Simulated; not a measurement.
Records of electronic-structure calculations.

1T-SnSe2 antidot lattice, bare edges (41 atoms): cheaper and dearer calculations compared. The cell holds 41 atoms: 15 Sn and 26 Se. Cell: a = 13.198 Å, b = 15.240 Å, c = 15.160 Å, α = 90.0°, β = 90.0°, γ = 90.0°. It derives from SnSe2 (1T-SnSe2). 1T-SnSe2 (a = 3.81 A), rectangular cell with x along the armchair direction; 2 x 4 cells with a hole of radius 3.5 A, 12 A of vacuum; not relaxed, displaced by a Gaussian of 0.02 A. Vacuum lies along c. The structure's axis is a. The calculation used Kohn-Sham DFT, PBE, PAW (set soft_2, large core), plane waves (and 5 further levels or steps), with cutoff 420 eV, 1×1×1 k-mesh, Gaussian occupations, smearing width 0.05 eV, threads 8, repeats 1×1×1 in one of its runs. The free energy per atom is -3839.1818 eV/atom and the r.m.s. force component is 0.3428 eV/Å. The potential in mid-vacuum, over the Fermi level is 5.324 eV and the wall time of the 9 DFT runs is 4.7 min. It took 9 runs, 4.7 min in all on 8 threads of Intel Xeon Platinum 8559C (Emerald Rapids), shared host (the runs of this entry). Tightening the reference moves its forces by 0.29 % with a cutoff of 600 eV and 26 % with the k-mesh 2×2×1, so it isn't converged in k-sampling. Of the other numerical variants, support functions low (0.30 %) stays within 1 % of the reference; cutoff 300 eV (2.9 %) lies over 1 %. Among the changes of functional, dispersion, potentials or spin set against this reference that can be judged, functional PBEsol moves the forces most, by 151 meV/Å r.m.s. (44 %). Left aside here: r2SCAN+rVV10 (small core, 500 eV) (162 meV/Å). One k-point samples the zone, so gaps and level spacings can miss the band edges. The program's warnings: datasets by core and xc potential rough in thin density. At 41 atoms the run with support functions low takes roughly 3.0 times the time of plane waves (whose run also made extra analyses, so the like-for-like ratio is larger), in 13 SCF cycles against 19. The geometry was built by rule, was displaced at random and isn't relaxed at this level: its force components are 0.34 eV/Å r.m.s. Beside vacuum, support functions can miss their usual error bounds without a warning. The main run has no spin polarisation, so any moments at edges, vacancies or dangling bonds can't form in it. Only the Γ point is sampled in the main run, in a cell whose shortest periodic width is 13 Å, which is coarse for a cell with partly filled levels.

[Hosts, paths, dates, database ids (printed as entryN), source tags and the programs' standing remarks are cut or masked in the printed files.]
